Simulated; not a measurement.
# La2IClO2: complex band structure, part 2 of 2

A new crystal, La2IClO2: structure, gap and complex bands. It is built by putting I for Br in the La2BrClO2 structure of space group P4mm, with the volume rescaled by atomic radii. The parent structure comes from the Materials Project.

PBE DFT, plane waves, PAW files (the session's first sound run).

So far, gap on the k-mesh (eV): step 3 (band edges) 3.39.

The structure was built from a prototype and need not be the compound's stable phase.

## Step 6: Band edges at another level, cutoff 500 eV

This step: r2SCAN DFT, plane waves, PAW files.

The edges again with r2SCAN, at the same atoms. Against that run the cutoff is 500 eV against 420.

input.yaml reads:

```yaml
crystal:
  lattice:
    - [4.1130849647, 0.0, 0.0]
    - [0.0, 4.1130849647, 0.0]
    - [0.0, 0.0, 8.695361115]
  atoms:
    - { symbol: La, position: [0.0, 0.0, 0.127702353] }
    - { symbol: La, position: [0.5, 0.5, 0.8478486482] }
    - { symbol: I, position: [0.5, 0.5, 0.3527505479] }
    - { symbol: Cl, position: [0.0, 0.0, 0.6908608981] }
    - { symbol: O, position: [0.5, 0.0, 0.9904187764] }
    - { symbol: O, position: [0.0, 0.5, 0.9904187764] }
kpoints:
  mp_grid: { grid: [6, 6, 4] }
  band_path: { path: [VBM, CBM], npoints: 30 }
scf:
  occupations: { method: fixed }
hamiltonian:
  xc: r2scan
output:
  eigenvalues: true
```

The run is started by

```bash
$ dft run input.yaml --threads 2 --pin off --max-ram 4096MiB --backend cpu --events-out ev --progress --plain --runs-dir out
```

It took 14 s on 2 threads of AMD EPYC 9R45, shared host; peak memory 0.7 GiB.

Numbers from this step:

```yaml
free_energy: -22292.4539 eV
fermi_energy: 6.686 eV
gap_on_the_k_mesh: 3.916 eV
gap_on_path: 3.916 eV, by band count; negative where bands overlap
direct_gap_on_path: 3.916 eV
```

Levels at VBM (eV): -3.37, -2.86, -2.70, -2.70, -2.22, -2.07, -2.07, -1.21, -1.21, -0.44, 0.00, 0.00, 3.92, 4.41, 4.57, 4.60, 4.73, 4.75.

The searched edges give 3.92 eV, as on the mesh.

Between step 3 and this run (r2SCAN and cutoff 500 eV) the value for the gap on the k-mesh moves from 3.39 eV to 3.92 eV.

## Step 7: Complex bands at another level, cutoff 500 eV

This step: r2SCAN DFT, plane waves, PAW files; complex bands by layer matching along the plane's normal.

The complex bands at that level, over its own gap, at (0, 0) and (0.5, 0).

Edit input.yaml of step 6 so:

```diff
@@ -2,4 +2,4 @@
   lattice:
-    - [4.1130849647, 0.0, 0.0]
-    - [0.0, 4.1130849647, 0.0]
+    - [4.113084965, 0.0, 0.0]
+    - [0.0, 4.113084965, 0.0]
     - [0.0, 0.0, 8.695361115]
@@ -14,3 +14,2 @@
   mp_grid: { grid: [6, 6, 4] }
-  band_path: { path: [VBM, CBM], npoints: 30 }
 scf:
@@ -21 +20,6 @@
   eigenvalues: true
+  transmission:
+    leads: [[0, 0]]
+    kpoints: [[0.0, 0.0], [0.5, 0.0]]
+    e_range: [-1.0, 4.92]
+    de: 0.15
```

The job ended after 11 s (2 threads; peak memory 0.93 GiB).

Numbers from this step:

| Item | Value |
| --- | --- |
| level to which the leads are filled | 1.958 eV from the Fermi level |
| decay constant at the filling level, zone centre | 0.3793 Å⁻¹ |
| decay constant at the filling level, slowest listed point | 0.3793 Å⁻¹ |

K parallel (0, 0); values up to 1.5 1/Å, a degenerate pair printed once or twice; energies at which all values exceed this have no row. Im kz of the slowest decaying states against energy, zero at the highest filled level on the SCF mesh:

```
energy (eV)  decay 1 (Å⁻¹)  decay 2 (Å⁻¹)  decay 3 (Å⁻¹)  decay 4 (Å⁻¹)
      -1.00          0.238          0.952           1.11           1.11
      -0.70          0.333          0.943           1.09           1.10
      -0.40         0.0728          0.332          0.931           1.07
      -0.10          0.183          0.200          0.916          0.993
       0.05          0.204          0.235          0.908          0.959
       0.20          0.262          0.346          0.899          0.932
       0.50          0.303          0.463          0.879          0.885
       0.80          0.332          0.529          0.844          0.857
       1.10          0.353          0.574          0.806          0.833
       1.40          0.367          0.607          0.770          0.806
       1.70          0.375          0.630          0.735          0.776
       2.00          0.379          0.648          0.701          0.742
       2.15          0.380          0.654          0.684          0.724
       2.45          0.377          0.649          0.664          0.683
       2.75          0.371          0.614          0.636          0.668
       3.05          0.360          0.578          0.578          0.668
       3.35          0.344          0.503          0.539          0.662
       3.65          0.322          0.388          0.498          0.649
       3.95          0.292          0.453          0.625          0.887
       4.25          0.225          0.243          0.403          0.583
       4.55         0.0941          0.355          0.366          0.490
       4.85          0.264          0.445          0.482          0.642
```

K parallel (0.5, 0); values up to 1.5 1/Å, a degenerate pair printed once or twice; energies at which all values exceed this have no row. Table of Im kz of the slowest decaying states by energy, zero at the highest filled level on the SCF mesh:

```
energy (eV)  decay 1 (Å⁻¹)  decay 2 (Å⁻¹)  decay 3 (Å⁻¹)  decay 4 (Å⁻¹)
      -1.00          0.213          0.301          0.627          0.685
      -0.70          0.266          0.382          0.587          0.728
      -0.55          0.349          0.409          0.556          0.743
      -0.25          0.440          0.449          0.450          0.767
      -0.10          0.203          0.467          0.488          0.776
       0.05          0.401          0.482          0.525          0.784
       0.20          0.488          0.495          0.562          0.790
       0.35          0.507          0.535          0.604          0.794
       0.65          0.528          0.588          0.707          0.801
       0.80          0.537          0.605          0.709          0.803
       1.10          0.554          0.628          0.711          0.804
       1.40          0.570          0.642          0.709          0.803
       1.55          0.579          0.646          0.707          0.793
       1.85          0.597          0.651          0.701          0.757
       2.00          0.610          0.650          0.651          0.734
       2.30          0.587          0.649          0.660          0.784
       2.45          0.564          0.647          0.652          0.779
       2.75          0.525          0.636          0.639          0.766
       3.05          0.488          0.616          0.628          0.751
       3.20          0.469          0.604          0.621          0.743
       3.50          0.430          0.578          0.603          0.723
       3.65          0.408          0.562          0.591          0.712
       3.95          0.356          0.526          0.563          0.686
       4.10          0.323          0.503          0.544          0.671
       4.40          0.184          0.446          0.486          0.633
       4.55         0.0672          0.350          0.429          0.609
       4.85          0.253          0.275          0.468          0.545
```

At the listed wavevectors the last open channel is at -0.55 eV and the next at +3.95 eV on the grid, wider than the gap, since narrow bands can fall between grid energies. At +2.00 eV, the grid energy nearest the filling level (the middle of the gap on the SCF mesh), the slowest state at the listed wavevectors decays with κ = 0.379 Å⁻¹, its amplitude falling by e over 2.6 Å; the first such run, plane (001), gave 0.354 Å⁻¹.

## Step 8: A repeat with changed settings: output.transmission.temperature = 150.0

This step: PBE DFT, plane waves, PAW files; complex bands by layer matching along the plane's normal; changed: output.transmission.temperature = 150.0.

This run repeats an earlier one, its twin (the complex run, plane (001)), with one setting changed (output.transmission.temperature; files written aside). It is meant to test how the leads' temperature enters. Where the input is shown as a difference, that is against the step before, not the twin.

Edit input.yaml of step 7 so:

```diff
@@ -17,3 +17,3 @@
 hamiltonian:
-  xc: r2scan
+  xc: pbe
 output:
@@ -23,3 +23,4 @@
     kpoints: [[0.0, 0.0], [0.5, 0.0]]
-    e_range: [-1.0, 4.92]
-    de: 0.15
+    e_range: [-1.0, 4.39]
+    de: 0.13
+    temperature: 150.0
```

The job ended after 6 s (2 threads; peak memory 0.67 GiB; 12 s of CPU time).

Numbers from this step:

```
free energy                                               : -22240.2473 eV
Fermi energy                                              : 6.965 eV
gap on the k-mesh                                         : 3.386 eV
level to which the leads are filled                       : 1.693 eV from the Fermi level
decay constant at the filling level, zone centre          : 0.3538 Å⁻¹
decay constant at the filling level, slowest listed point : 0.3538 Å⁻¹
```

K parallel (0, 0); values up to 1.5 1/Å, a degenerate pair printed once or twice; energies at which all values exceed this have no row. The Im kz of the slowest decaying states by energy, zero at the highest filled level on the SCF mesh:

```
energy (eV)  decay 1 (Å⁻¹)  decay 2 (Å⁻¹)  decay 3 (Å⁻¹)  decay 4 (Å⁻¹)
      -1.00          0.214          0.930           1.08           1.10
      -0.74          0.321          0.921           1.07           1.09
      -0.48          0.337          0.910          0.980           1.09
      -0.22          0.155          0.282          0.896          0.929
       0.04          0.185          0.224          0.881          0.888
       0.30          0.268          0.394          0.851          0.863
       0.56          0.299          0.477          0.817          0.843
       0.82          0.321          0.530          0.785          0.821
       1.08          0.336          0.568          0.754          0.797
       1.34          0.347          0.596          0.723          0.770
       1.60          0.352          0.616          0.693          0.739
       1.99          0.354          0.637          0.647          0.687
       2.25          0.350          0.616          0.644          0.646
       2.51          0.342          0.584          0.596          0.647
       2.77          0.331          0.534          0.551          0.645
       3.03          0.315          0.446          0.515          0.636
       3.29          0.276          0.293          0.477          0.619
       3.55          0.226          0.263          0.436          0.589
       3.81          0.215          0.394          0.530          0.813
       4.07         0.0444          0.267          0.323          0.519
       4.33         0.0417          0.194          0.238          0.409
```

K parallel (0.5, 0); values up to 1.5 1/Å, a degenerate pair printed once or twice; energies at which all values exceed this have no row. The Im kz of the slowest decaying states by energy, zero at the highest filled level on the SCF mesh:

```
energy (eV)  decay 1 (Å⁻¹)  decay 2 (Å⁻¹)  decay 3 (Å⁻¹)  decay 4 (Å⁻¹)
      -1.00          0.217          0.264          0.625          0.670
      -0.74          0.204          0.355          0.591          0.710
      -0.61          0.306          0.383          0.567          0.726
      -0.35          0.413          0.425          0.489          0.749
      -0.09         0.0896          0.457          0.488          0.765
       0.04          0.390          0.470          0.523          0.772
       0.30          0.493          0.517          0.602          0.761
       0.43          0.503          0.547          0.686          0.785
       0.69          0.521          0.586          0.691          0.789
       0.95          0.536          0.610          0.693          0.791
       1.08          0.544          0.618          0.692          0.790
       1.34          0.558          0.629          0.690          0.783
       1.60          0.574          0.635          0.685          0.752
       1.73          0.584          0.637          0.682          0.734
       1.99          0.591          0.617          0.636          0.678
       2.25          0.547          0.632          0.634          0.765
       2.38          0.528          0.626          0.629          0.759
       2.64          0.493          0.609          0.620          0.747
       2.90          0.458          0.588          0.607          0.731
       3.03          0.439          0.575          0.599          0.723
       3.29          0.399          0.547          0.578          0.703
       3.42          0.376          0.530          0.565          0.691
       3.68          0.309          0.486          0.525          0.664
       3.94          0.171          0.433          0.632          0.700
       4.07          0.208          0.269          0.285          0.483
       4.33          0.255          0.409          0.479          0.524
```

The temperature enters the conductance and not T(E) itself. No conductance was computed here for it to change.

## Step 9: A check of the settings: scf.mixing.preconditioner = "kerker_dos"

This step: PBE DFT, plane waves, PAW files; complex bands by layer matching along the plane's normal; changed: scf.mixing.preconditioner = "kerker_dos".

This run repeats an earlier one, its twin (the complex run, plane (001)), with one setting changed (scf.mixing.preconditioner; files written aside). It is meant to test whether the numerical route changes the result or only the time. Where the input is shown as a difference, that is against the step before, not the twin.

Edit input.yaml of step 8 so:

```diff
@@ -16,2 +16,3 @@
   occupations: { method: fixed }
+  mixing: { preconditioner: kerker_dos }
 hamiltonian:
@@ -25,2 +26 @@
     de: 0.13
-    temperature: 150.0
```

Run time: 6.2 s. Hardware: 2 threads; peak memory 0.65 GiB; 12 s of CPU time.

K parallel (0, 0); values up to 1.5 1/Å, a degenerate pair printed once or twice; energies at which all values exceed this have no row. Im kz of the slowest decaying states against energy, zero at the highest filled level on the SCF mesh:

```
energy (eV)  decay 1 (Å⁻¹)  decay 2 (Å⁻¹)  decay 3 (Å⁻¹)  decay 4 (Å⁻¹)
      -1.00          0.214          0.930           1.08           1.10
      -0.74          0.321          0.921           1.07           1.09
      -0.61          0.336          0.916           1.01           1.09
      -0.35         0.0941          0.322          0.904          0.953
      -0.09          0.164          0.194          0.889          0.908
       0.04          0.185          0.224          0.881          0.888
       0.30          0.268          0.394          0.851          0.863
       0.43          0.284          0.441          0.834          0.853
       0.69          0.311          0.506          0.801          0.832
       0.95          0.329          0.550          0.769          0.809
       1.08          0.336          0.568          0.754          0.797
       1.34          0.347          0.596          0.723          0.769
       1.60          0.352          0.616          0.693          0.739
       1.73          0.354          0.624          0.678          0.723
       1.99          0.354          0.637          0.647          0.687
       2.25          0.350          0.616          0.644          0.646
       2.38          0.346          0.600          0.622          0.646
       2.64          0.337          0.567          0.568          0.646
       2.90          0.323          0.495          0.533          0.641
       3.03          0.315          0.446          0.515          0.636
       3.29          0.276          0.293          0.477          0.619
       3.42          0.279          0.457          0.607          0.886
       3.68          0.230          0.242          0.414          0.565
       3.94          0.177          0.378          0.391          0.473
       4.07         0.0442          0.267          0.323          0.519
       4.33         0.0597          0.194          0.238          0.409
```

K parallel (0.5, 0); values up to 1.5 1/Å, a degenerate pair printed once or twice; energies at which all values exceed this have no row. The Im kz of the slowest decaying states by energy, zero at the highest filled level on the SCF mesh:

```
energy (eV)  decay 1 (Å⁻¹)  decay 2 (Å⁻¹)  decay 3 (Å⁻¹)  decay 4 (Å⁻¹)
      -1.00          0.217          0.264          0.625          0.670
      -0.61          0.306          0.383          0.567          0.726
      -0.22          0.412          0.442          0.452          0.758
       0.04          0.390          0.470          0.523          0.772
       0.17          0.472          0.482          0.559          0.777
       0.56          0.512          0.569          0.689          0.787
       0.95          0.536          0.610          0.693          0.791
       1.34          0.558          0.629          0.690          0.783
       1.60          0.574          0.635          0.685          0.752
       1.99          0.591          0.617          0.636          0.678
       2.38          0.528          0.626          0.629          0.759
       2.77          0.475          0.599          0.614          0.739
       3.16          0.420          0.562          0.590          0.713
       3.55          0.348          0.510          0.548          0.679
       3.94          0.173          0.433          0.632          0.700
       4.33          0.255          0.409          0.479          0.524
```

The least decay constant is 0.354 Å⁻¹ against 0.354 Å⁻¹ in the twin: no change within 1 %.

## Step 10: Summary of results

```yaml
band_gap: 3.39 eV
least_decay_constant_at_mid_gap_normal_to_001: 0.354 Å⁻¹
least_decay_constant_at_mid_gap_normal_to_100: 0.262 Å⁻¹
least_decay_constant_r2scan: 0.379 Å⁻¹
```

In words: With PBE, the slowest decay at the wavevectors tried is κ = 0.262 Å⁻¹, normal to (100). Through such a film the transmission near mid-gap falls as exp(−2κd), a factor of ten every 4.4 Å. The decay depends on direction: 1.3 times faster normal to (001). A free electron under a barrier of half the gap would need a mass of 0.15 mₑ to decay at this rate. With r2SCAN the gap goes from 3.39 to 3.92 eV and the decay constant, over the first 2 listed wavevectors, from 0.354 to 0.379 Å⁻¹. The compound is made up by substitution; its stability against other phases and against distortions of the cell's symmetry was not tested. A semilocal functional narrows gaps, while spin-orbit coupling, left out here, narrows them in compounds of heavy elements, so the error in κ can go either way.

[Logs are printed without paths, hosts, clocks, repeated set-up lines and the standing remarks that a program may print on its own settings, such as how far it seeks lower states.]

[Hosts, paths, dates, database ids (printed as entryN), source tags and the programs' standing remarks are cut or masked in the printed files.]

[New means built here by substitution; the compound itself may be known and measured.]
